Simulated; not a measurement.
# BaTe (model cell, started as zinc blende): phonon inputs changed

Which inputs matter for the phonons of BaTe (model cell, started as zinc blende), and which break the run?

Calculated with an electronic-structure code; DFT PBEsol, scalar-relativistic, plane waves, norm-conserving pseudopotentials.

The structure was built from a prototype and need not be the compound's stable phase.

## Step 1: Starting point

Symmetry: F-43m, No. 216, cubic system. The conventional cell has a = 7.705 Å, b = 7.705 Å, c = 7.705 Å, α = 90.00°, β = 90.00°, γ = 90.00°. Nearest to Ba lie 4 Te at 3.34 Å. Nearest to Te lie 4 Ba at 3.34 Å. Farther neighbours and most contacts between anions are not listed.

Structure file:

```cif
data_structure
_symmetry_space_group_name_H-M 'P 1'
_symmetry_Int_Tables_number 1
_cell_length_a 5.4484
_cell_length_b 5.4484
_cell_length_c 5.4484
_cell_angle_alpha 60.000
_cell_angle_beta 60.000
_cell_angle_gamma 60.000
_cell_volume 114.36
loop_
_atom_site_label
_atom_site_type_symbol
_atom_site_fract_x
_atom_site_fract_y
_atom_site_fract_z
_atom_site_occupancy
Ba1 Ba 0.00000 0.00000 0.00000 1
Te2 Te 0.25000 0.25000 0.25000 1
```

## Step 2: Modes at Γ

The cell comes from relaxations at this level that are not shown. The zone centre comes first: it holds the modes that light can see, as far as symmetry allows. The response to a homogeneous field gives the Born charges and the dielectric tensor, and its change with displacement the Raman tensors.

The input, input.yaml:

```yaml
crystal:
  lattice:
    - [0.0, 3.8525925626, 3.8525925626]
    - [3.8525925626, 0.0, 3.8525925626]
    - [3.8525925626, 3.8525925626, 0.0]
  atoms:
    - { symbol: Ba, position: [0.0, 0.0, 0.0] }
    - { symbol: Te, position: [0.25, 0.25, 0.25] }
kpoints:
  mp_grid: { grid: [6, 6, 6] }
hamiltonian:
  xc: pbesol
  pseudopotentials: { kind: nc }
scf:
  occupations: { method: fixed }
output:
  eigenvalues: true
phonons:
  method: dfpt
  dielectric: true
  rigid_motions: translations
  raman: true
```

The run is started by

```console
$ dft run input.yaml --threads 4 --pin off --max-ram 7168MiB --backend cpu --events-out ev --progress --plain --runs-dir out
```

Numbers of over 12 decimals in the logs are rounded to 6 here.

The log of the run:

```text
Engine: dft, x86_64-unknown-linux-gnu
Pseudopotentials: kind: nc
Pseudopotential: Ba, nc, valence charge 10, recommended cutoff 770 eV (normal), Ba.nc.paw (PseudoDojo's, or run here from an input of PseudoDojo's: the run reads no file of this project's for it)
Pseudopotential: Te, nc, valence charge 16, recommended cutoff 1120 eV (normal), Te.nc.paw (PseudoDojo's, or run here from an input of PseudoDojo's: the run reads no file of this project's for it)
Functional definition: PBEsol
  exchange = pbesol_x
  correlation = pbesol_c
Crystal: 2 atoms, lattice volume = 114.364 Å³
Basis set: ecut = 1120 eV, 9721 PW (Γ), exchange–correlation on 120×120×120 points (8 copies of the dense FFT grid, shifted against one another)
Bands: 17, of which v1, the nominal top of the filled ones, is band 13 counted from 1 (12 counted from 0)
Symmetry: 24 space group operations
k-points: 46 of 216 (irreducible under 4 space group operations, time reversal used)
Non-local potential: Ba, projectors of the file, l = 0: 2, l = 1: 2, l = 2: 2, l = 3: 2
Non-local potential: Te, projectors of the file, l = 0: 3, l = 1: 2, l = 2: 2, l = 3: 2
Initial density: superposition of atomic densities (chi_scale 0.1, normalization cell, long waves kept (reshape's long-wave potential 0.00 eV rms))
Initial wavefunctions: pseudopotential atomic-orbital guess
Functional: x = pbesol(κ = 0.804, μ = 0.123457), c = pbesol(β = 0.046)
SCF iter   1: F=—  HF=-3612.103000 eV  |F-HF|=—  |Δ(HF+E_count)|=         —  Δρ=2.86e-2  dr2=1.80e0  ethr=3.10e-3  ⟨swp⟩=7.6  Hψ=4188  notcnv=0  defer=81
preconditioner: auto → none  [insulator: Δε(μ)=2.218 eV  Ē_g=6.045 eV  n_scr=14 (ndim 8)  ℏωp=9.8 eV  f_vac=0.012  ε∞_Penn≈3.6]
SCF iter   2: F=—  HF=-3611.451512 eV  |F-HF|=—  |Δ(HF+E_count)|=   6.51e-1  Δρ=8.95e-3  dr2=2.11e-1  ethr=3.10e-3  ⟨swp⟩=4.6  Hψ=2163  notcnv=0  defer=75
SCF iter   3: F=—  HF=-3611.419161 eV  |F-HF|=—  |Δ(HF+E_count)|=   3.24e-2  Δρ=3.98e-3  dr2=2.21e-2  ethr=8.12e-4  ⟨swp⟩=2.3  Hψ=1051  notcnv=0  defer=82
SCF iter   4: F=—  HF=-3611.423807 eV  |F-HF|=—  |Δ(HF+E_count)|=   4.65e-3  Δρ=1.06e-3  dr2=1.09e-3  ethr=8.50e-5  ⟨swp⟩=3.4  Hψ=1447  notcnv=0  defer=84
SCF iter   5: F=—  HF=-3611.424884 eV  |F-HF|=—  |Δ(HF+E_count)|=   1.08e-3  Δρ=1.13e-4  dr2=1.26e-5  ethr=4.19e-6  ⟨swp⟩=4.4  Hψ=1458  notcnv=0  defer=83
SCF iter   6: F=—  HF=-3611.424922 eV  |F-HF|=—  |Δ(HF+E_count)|=   3.87e-5  Δρ=2.99e-5  dr2=4.28e-7  ethr=4.83e-8  ⟨swp⟩=2.7  Hψ=1384  notcnv=0  defer=80
SCF iter   7: F=—  HF=-3611.424713 eV  |F-HF|=—  |Δ(HF+E_count)|=   2.10e-4  Δρ=4.26e-6  dr2=1.76e-8  ethr=1.65e-9  ⟨swp⟩=2.8  Hψ=1456  notcnv=0  defer=79
SCF iter   8: F=—  HF=-3611.424713 eV  |F-HF|=—  |Δ(HF+E_count)|=   2.24e-8  Δρ=2.13e-6  dr2=2.88e-9  ethr=6.76e-11  ⟨swp⟩=2.3  Hψ=1405  notcnv=0  defer=79
SCF iter   9: F=-3611.424713 eV  HF=-3611.424713 eV  |F-HF|=7.59e-11  |Δ(HF+E_count)|=   1.17e-9  Δρ=4.10e-7  dr2=9.99e-11  ethr=1.00e-12  ⟨swp⟩=21.1  Hψ=11234  notcnv=0
SCF 1 converged in 9 iterations: F = -3611.424713 eV  dr2 = 9.99e-11
NSCF: frozen V_eff on 2 k-points
DFPT response loops at Γ: preconditioner auto → none (the input reference at scf.mixing.eps_inf says where Resta's filter doesn't serve); β = 0.50; Broyden in place of MSR1
── the response to a field inside a basis, on 6×6×6 k-points: an SCF that follows is theirs, and a resumed run solves both again ──
Bands: 14, of which v1, the nominal top of the filled ones, is band 13 counted from 1 (12 counted from 0)
k-points: 28
Initial density: handed on by an earlier stage of this run
Initial wavefunctions: pseudopotential atomic-orbital guess (no wavefunctions were taken with the density)
Eigensolver: Dense (28 Hₖ)
SCF iter   1: F=—  HF=-3611.420129 eV  |F-HF|=—  |Δ(HF+E_count)|=         —  Δρ=5.23e-5  dr2=4.59e-7  ethr=1.00e-1
preconditioner: auto → none  [insulator: Δε(μ)=2.637 eV  Ē_g=9.820 eV  n_scr=14 (ndim 8)  ℏωp=13.0 eV  f_vac=0.203  ε∞_Penn≈2.8]
SCF iter   2: F=—  HF=-3611.420131 eV  |F-HF|=—  |Δ(HF+E_count)|=   1.34e-6  Δρ=2.48e-5  dr2=8.92e-8  ethr=1.77e-9
SCF iter   3: F=—  HF=-3611.420131 eV  |F-HF|=—  |Δ(HF+E_count)|=   4.95e-7  Δρ=2.39e-6  dr2=1.56e-9  ethr=3.43e-10
SCF iter   4: F=—  HF=-3611.420131 eV  |F-HF|=—  |Δ(HF+E_count)|=   6.15e-9  Δρ=4.53e-7  dr2=5.81e-10  ethr=6.00e-12
SCF iter   5: F=-3611.420131 eV  HF=-3611.420131 eV  |F-HF|=1.73e-11  |Δ(HF+E_count)|=  9.78e-11  Δρ=1.21e-7  dr2=5.40e-12  ethr=2.24e-12
SCF 1 converged in 5 iterations: F = -3611.420131 eV  dr2 = 5.40e-12
DFPT response loops at Γ: mixed as the last ones told, above
DFPT response loops at Γ: mixed as the last ones told, above
SCF converged after 9 iterations
Free energy (F): -3611.424713 eV
Harris-Foulkes:  -3611.424713 eV  (|F-HF|=7.59e-11)
Internal energy: -3611.424713 eV  (E = F + TS)
E sigma→0 (E₀):  -3611.424713 eV
Fermi energy:    3.351434 eV
--- Per-component energies (eV) ---
  E_band       = -401.414957
  E_kinetic    = 1723.595628
  E_local      = -3188.386522  (includes V_loc(G=0)·N_el)
  E_nonlocal   = -697.237221
  E_hartree    = 1155.403878
  E_xc         = -839.853377
  E_vxc        = -550.195048  (∫ρ·V_xc dr)
  E_ewald      = -1764.947098
  E_smearing   = -0.000000  (= −TS)
  E_closure    = -0.000000  (closes the sum)
  Σ components = -3611.424713   (vs F -3611.424713, Δ=0.00e0)
--- Band table (eV; the first three rows and the last of 46) ---
  k-point 0: bands = [... 9 lower, -5.4859, 2.8536, 2.8536, 2.8536, 5.8556, 7.5249, 7.5249, 9.3851]
  k-point 1: bands = [... 9 lower, -5.3974, 2.7132, 2.9079, 2.9079, 6.4050, 7.3882, 7.3882, 9.1587]
  k-point 2: bands = [... 9 lower, -5.2322, 2.5960, 3.0098, 3.0098, 7.2255, 7.4299, 7.4299, 8.3677]
  k-point 45: bands = [... 9 lower, -5.0700, 2.7021, 2.8623, 3.2601, 6.4057, 7.2009, 7.8987, 8.8933]
--- Phonons (Γ-DFPT): 2 representative perturbations + reference, on 46 of 216 k-points (Σ response iterations 7) ---
  k mesh reduced under 4 symmetry operations, with k and −k counted as one. Each operation leaves every solved perturbation unchanged. A smaller set is not considered because the run solves the response to a homogeneous field
  ASR residual: 1.410e-3 → 0.000e0 eV/Å²; symmetrization residual: 1.690e-5 eV/Å²
  ASR residual per site (eV/Å²): 1.28e-4 1.41e-3
  Γ frequencies (cm⁻¹): 0.00 0.00 0.00 110.12 110.12 110.12
  ε∞ (high-frequency dielectric tensor):
        4.076910     0.000000    -0.000000
        0.000000     4.076910     0.000000
       -0.000000     0.000000     4.076910
  ε⁰ (static dielectric tensor: ions relaxed, cell fixed):
        6.317214    -0.000000     0.000000
       -0.000000     6.317214    -0.000000
        0.000000    -0.000000     6.317214
  ε⁰ − ε∞ (ionic part):
        2.240303    -0.000000     0.000000
       -0.000000     2.240303    -0.000000
        0.000000    -0.000000     2.240303
  softest optical mode at Γ: 110.12 cm⁻¹; the repairs (sum rule, projections) moved no ω² at Γ by more than (1.79 cm⁻¹)²
  Born effective charges Z* (e; rows j = field, columns β = displacement):
    site 0:
         2.04365    0.00000    0.00000
        -0.00000    2.04365    0.00000
         0.00000    0.00000    2.04365
    site 1:
        -2.04365   -0.00000   -0.00000
         0.00000   -2.04365   -0.00000
        -0.00000   -0.00000   -2.04365
  Z* charge neutrality: 8.216e-4 e pre-enforcement
  solved inside a basis spanned on kpoints, on 6×6×6 k-points transformed towards the longest dipole: ε∞ is read to err by 1.2e-2, Z* by 1.9e-2 e (field_mesh: kpoints solves on kpoints); Z* is corrected for what the basis lacks
  Raman tensors (in the event stream and the table raman_tensors.tsv): an entry may err by 1.5e-2 Å², one of the second-order susceptibility by 1.0e-1 pm/V (basis, points and sum rule); their sum over the sites missed zero by 1.501e-4 Å² ahead of its enforcement
  optical modes at Γ without the LO–TO term, one row a degenerate level:
      ω (cm⁻¹)  modes    IR ((D/Å)²/amu)  static Raman (Å⁴/amu)  depolarisation
        110.12      3             4.3703                46.9562           0.750
  optical modes at Γ + LO–TO along q̂ = [1.0000, 0.0000, 0.0000]:
      ω (cm⁻¹)  modes    IR ((D/Å)²/amu)  static Raman (Å⁴/amu)  depolarisation
        110.12      2             2.9136                31.3041           0.750
        137.08      1             1.4568                 0.0167           0.750
  optical modes at Γ + LO–TO along q̂ = [0.0000, 1.0000, 0.0000]:
      ω (cm⁻¹)  modes    IR ((D/Å)²/amu)  static Raman (Å⁴/amu)  depolarisation
        110.12      2             2.9136                31.3041           0.750
        137.08      1             1.4568                 0.0167           0.750
  optical modes at Γ + LO–TO along q̂ = [0.0000, 0.0000, 1.0000]:
      ω (cm⁻¹)  modes    IR ((D/Å)²/amu)  static Raman (Å⁴/amu)  depolarisation
        110.12      2             2.9136                31.3041           0.750
        137.08      1             1.4568                 0.0167           0.750
```

The job ended after 2.6 min (4 threads of Intel Xeon Platinum 8488C (Sapphire Rapids), shared host; peak memory 2.2 GiB; 9.6 min of CPU time).

This step gave:

```yaml
gap_on_the_k_mesh: 2.504 eV
volume_per_atom: 57.18 Å³
sum_rule_residual_before_enforcement: 0.001410 eV/Å²
miss_of_the_charge_sum_rule: 8.22e-4 e
estimated_error_of_the_dielectric_tensor: 0.01170
estimated_error_of_the_born_charges: 0.01857 e
point_group: -43m
highest_optical_mode_at_the_zone_centre_no_lo_to_term: 110.1 cm⁻¹
lowest_optical_zone_centre_mode: 110.1 cm⁻¹
mean_high_frequency_dielectric_constant: 4.077
largest_born_charge_third_of_the_trace: 2.044 e
mean_static_dielectric_constant: 6.317
top_of_the_zone_centre_spectrum_with_the_field: 137.1 cm⁻¹
```

Without the LO-TO term. Patterns of degenerate modes are one choice out of their space. Modes at Γ, with each element's share of the kinetic energy:

```tsv
mode	frequency (cm⁻¹)	symmetry	Ba %	Te %
1	0.0	acoustic	52	48
2	0.0	acoustic	52	48
3	0.0	acoustic	52	48
4	110.1	T2	48	52
5	110.1	T2	48	52
6	110.1	T2	48	52
```

Displacements in mode 6 (110.1 cm⁻¹), the largest set to 1:
```
Ba1  0.00 -0.47 -0.93
Te2  0.00  0.51  1.00
```

Before it was imposed, the acoustic sum rule was missed by 0.0014 eV/Å² and the charge sum rule by 8.2e-4 e. Small misses are needed for a sound result but don't prove that mesh and cutoff are converged. The lowest optical mode is real, 110 cm⁻¹.

## Step 3: The dispersion

Stability and thermal properties need the whole zone. Linear response on a 2×2×2 q mesh gives force constants as far as a supercell of that size would, and the tensors from the zone-centre run are typed in so that the long-range dipole term is interpolated apart.

input.yaml, the sections that differ from step 2:

```yaml
phonons:
  method: dfpt
  qmesh: [2, 2, 2]
  temperatures: { t_max: 1000, t_step: 50 }
  qpath:
    path:
      - [[0.0, 0.0, 0.0], [-0.5, -0.5, 0.0], [-0.375, -0.375, 0.25]]
      - [[-0.375, 0.0, 0.375], [0.0, 0.0, 0.0], [0.0, 0.0, 0.5], [-0.5, -0.25, 0.25], [-0.5, -0.5, 0.0]]
    npoints: 10
  non_analytic_term:
    high_frequency_dielectric_tensor: [[4.0769, 0.0, 0.0], [0.0, 4.0769, 0.0], [0.0, 0.0, 4.0769]]
    born_effective_charges:
      - { species: Ba, tensor: [[2.0436, 0.0, 0.0], [0.0, 2.0436, 0.0], [0.0, 0.0, 2.0436]] }
      - { species: Te, tensor: [[-2.0436, 0.0, 0.0], [0.0, -2.0436, 0.0], [0.0, 0.0, -2.0436]] }
    source: "zone-centre run at this cell"
# crystal, kpoints, hamiltonian, scf, output: as in step 2
```

The log of the run:

```text
Warning: phonons: the dynamical matrix that this run interpolates holds no multipole term above the dipole-dipole one, and a site of this crystal is no centre of inversion, so its interpolated transverse optical and acoustic branches and sound speeds can stay off near Gamma, and the density of states and the thermodynamics with them. What a run solves at a wave vector of phonons.qpoints, Gamma apart, where the deck admits one, is free of this, and under fd what a larger phonons.supercell samples
[...]
Crystal: 2 atoms, lattice volume = 114.364 Å³
Basis set: ecut = 1120 eV, 9721 PW (Γ), exchange–correlation on 120×120×120 points (8 copies of the dense FFT grid, shifted against one another)
Bands: 17, of which v1, the nominal top of the filled ones, is band 13 counted from 1 (12 counted from 0)
Symmetry: 24 space group operations
k-points: 16 of 216 (time reversal used)
[...]
SCF iter   1: F=—  HF=-3612.103053 eV  |F-HF|=—  |Δ(HF+E_count)|=         —  Δρ=2.86e-2  dr2=1.80e0  ethr=3.10e-3  ⟨swp⟩=7.6  Hψ=1455  notcnv=0  defer=25
[...]
SCF iter   9: F=-3611.424713 eV  HF=-3611.424713 eV  |F-HF|=9.09e-12  |Δ(HF+E_count)|=  1.86e-10  Δρ=3.69e-8  dr2=2.09e-12  ethr=1.00e-12  ⟨swp⟩=20.9  Hψ=3392  notcnv=0
SCF 1 converged in 9 iterations: F = -3611.424713 eV  dr2 = 2.09e-12
NSCF: frozen V_eff on 16 k-points
[...]
DFPT response loops at q = (0, 0, 0) (fractional): preconditioner auto → none (the input reference at scf.mixing.eps_inf says where Resta's filter doesn't serve); β = 0.50; Broyden in place of MSR1
[...]
SCF converged after 9 iterations
Free energy (F): -3611.424713 eV
[...]
Internal energy: -3611.424713 eV  (E = F + TS)
E sigma→0 (E₀):  -3611.424713 eV
Fermi energy:    3.351431 eV
[...]
--- Band table (eV; the first three rows and the last of 16) ---
  k-point 0: bands = [... 9 lower, -5.4859, 2.8536, 2.8536, 2.8536, 5.8556, 7.5249, 7.5249, 9.3851]
  k-point 1: bands = [... 9 lower, -5.3974, 2.7132, 2.9079, 2.9079, 6.4050, 7.3882, 7.3882, 9.1587]
  k-point 2: bands = [... 9 lower, -5.2322, 2.5960, 3.0098, 3.0098, 7.2255, 7.4299, 7.4299, 8.3677]
  k-point 15: bands = [... 9 lower, -5.0437, 2.5105, 3.0461, 3.3514, 6.2102, 7.1478, 8.1654, 8.4978]
--- Phonons (Γ-DFPT): 2 representative perturbations + reference (Σ response iterations 5) ---
  ASR residual: 1.183e-4 → 0.000e0 eV/Å²; symmetrization residual: 1.129e-5 eV/Å²
  ASR residual per site (eV/Å²): 1.18e-4 2.34e-6
  Γ frequencies (cm⁻¹): 0.00 0.00 0.00 110.12 110.12 110.12
--- Phonons (arbitrary-q DFPT): 3 irreducible q on the 2×2×2 mesh ---
  q = [0.0000, 0.0000, 0.0000] (star 1, of the zone-centre solve; hermiticity 7.66e-6, symmetrization 9.63e-15): -0.00 0.00 0.00 110.12 110.12 110.12
  q = [0.0000, 0.0000, -0.5000] (star 4, 2 solved perturbations on 68 of 216 k-point pairs; hermiticity 1.07e-5, symmetrization 3.90e-7, the responses' own estimated error 4.0e-4 eV/Å²): 14.77 14.77 82.13 108.39 109.12 109.12
  q = [0.0000, -0.5000, -0.5000] (star 3, 4 solved perturbations in 152 linear systems a pass and spin channel, the states on 46 of 216 k-point pairs; hermiticity 8.55e-6, symmetrization 2.73e-7, the responses' own estimated error 4.5e-4 eV/Å²): 28.81 28.81 93.86 99.53 106.87 106.87
  sum rule: each row above includes the acoustic sum rule's correction from the zone centre's row sums; it moved no ω² by more than (0.48 cm⁻¹)²
  mesh force constants: q→R imaginary residual 1.63e-17; ASR residual 1.183e-4 → 0.000e0 eV/Å²; symmetrization residual 2.220e-15 eV/Å²
  interpolated dispersion: 63 rows × 6 modes
  density of states and harmonic sums: on the 14×14×14 q-mesh, interpolated from the force constants of a 2×2×2 supercell (with the dipole–dipole term of supplied tensors)
  largest difference from the sums on the solved wave vectors: F 7.45e-2 eV, S 1.07e-4 and C_V 3.22e-5 eV/K
  zero-point energy: 0.028083 eV/cell   skipped modes (ω ≤ 0): 3   left out of the sums: 1.82e-4 of the cell's modes: C_V's classical limit lies that fraction below 3 k_B per atom; for a crystal, a wire or a layer, F and S can be off by more, and a phonons.interpolated_qmesh denser along its periods is the remedy for the sampling
```

Wall time 47 s (4 threads); peak memory 1.8 GiB; 3 min of CPU time.

This step gave:

- sum-rule residual before enforcement: 1.18e-4 eV/Å²
- lowest frequency on the path: 0 cm⁻¹
- highest frequency on the path or at a solved wavevector: 137.1 cm⁻¹
- mean frequency: 75.5 cm⁻¹
- Debye temperature (second moment): 157 K
- logarithmic mean frequency: 61.7 cm⁻¹
- lowest mode on the q mesh (acoustic modes at Γ apart): 14.77 cm⁻¹
- zero-point energy per atom: 14.04 meV
- heat capacity at 300 K: 24.60 J/(mol atoms K)
- vibrational entropy at 300 K: 55.47 J/(mol atoms K)

Frequencies (cm⁻¹) solved at each irreducible wavevector; negative means imaginary. Frequencies by wavevector, by row:

```tsv
q in reciprocal lattice units	star	mode 1	mode 2	mode 3	mode 4	mode 5	mode 6
0 0 0	1	0	0	0	110.1	110.1	110.1
0 0 -0.5	4	14.8	14.8	82.1	108.4	109.1	109.1
0 -0.5 -0.5	3	28.8	28.8	93.9	99.5	106.9	106.9
```

Symmetry leaves 3 wavevectors to solve. The lowest mode among them, the acoustic zeros apart, lies at q = (0, 0, -0.5) and is real, 14.8 cm⁻¹.

[end of part 1 of 2]

[Logs are printed without paths, hosts, clocks, repeated set-up lines and the standing remarks that a program may print on its own settings, such as how far it seeks lower states.]

[Hosts, paths, dates, database ids (printed as entryN), source tags and the programs' standing remarks are cut or masked in the printed files.]
